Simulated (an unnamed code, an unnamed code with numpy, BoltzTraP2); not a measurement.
Records of electronic-structure calculations.

```xyz
4
Lattice="1.935 1.117 6.433 -1.935 1.117 6.433 0.000 -2.234 6.433" Properties=species:S:1:pos:R:3 pbc="T T T" subject="What limits the mobility in MgSnS2 (invented, alpha-NaFeO2 type)" method="DFT PBEsol, scalar-relativistic, plane waves, PAW" program="unnamed code and the unnamed code with numpy post-processing" settings_of_one_run="cutoff 420 eV, 12×12×12 k-mesh, fixed occupations" cost="3 runs, 9.2 min in all on 2 threads of Intel Xeon Platinum 8488C (Sapphire Rapids), shared host (the runs of this entry)" notes="The structure was built from a prototype and need not be the compound’s stable phase. The continuum model cannot tell whether a carrier traps itself on a few atoms, as holes do in many halides and oxides. Two models stand side by side: the polaron model dresses the carrier and counts polar modes alone, while the relaxation-time model keeps the bare mass and adds acoustic and impurity scattering, so their mobilities need not agree. Hellwarth’s formula also reads low where kT is well under the phonon energy, by about 3kT/2ħω. These are closed-form models on parabolic, isotropic bands, good for trends. They leave out intervalley, optical deformation and piezoelectric scattering, so where polar coupling is weak the mobilities can be several times too high, for holes up to ten times. Semilocal functionals usually give gaps that are too small, and light masses that are too light along with them. Spin–orbit coupling is left out, which can shift and split bands of the heavier elements. The structure was built on a prototype and is not known to exist; its stability against other structures was not tested." electron_polaron="α = 1.05, binding 38.6 meV, Hellwarth mobility (polar modes) 95.7 cm²/Vs at 300 K" hole_polaron="α = 1.05, binding 38.7 meV, Hellwarth mobility (polar modes) 89 cm²/Vs at 300 K" electron_mobility_model_300_k_1e17_cm_minus3="140 cm²/Vs" hole_mobility_model_300_k_1e17_cm_minus3="135 cm²/Vs" electron_hydrogenic_level="1.32 meV, effective-mass donor or acceptor, conductivity mass and static constant" electron_bohr_radius="97.6 Å" hole_hydrogenic_level="1.42 meV, effective-mass donor or acceptor, conductivity mass and static constant" hole_bohr_radius="91.1 Å" froehlich_estimate_of_the_gap_shift="-75.9 meV, zero-point, weak-coupling estimate" wannier_exciton_binding="20.2, 0.683 meV, with eps_inf and with eps_static"
Mg    1.935    1.117    6.433
Sn    0.000    0.000    9.650
S     0.000    0.000    5.022
S     0.000    0.000   14.278
```

[Launcher and loader lines and one remark on files are left out of these logs.]

[Logs are printed without paths, hosts, clocks, repeated set-up lines and the standing remarks that a program may print on its own settings, such as how far it seeks lower states.]

[Hosts, paths, dates, database ids (printed as entryN), source tags and the programs' standing remarks are cut or masked in the printed files.]
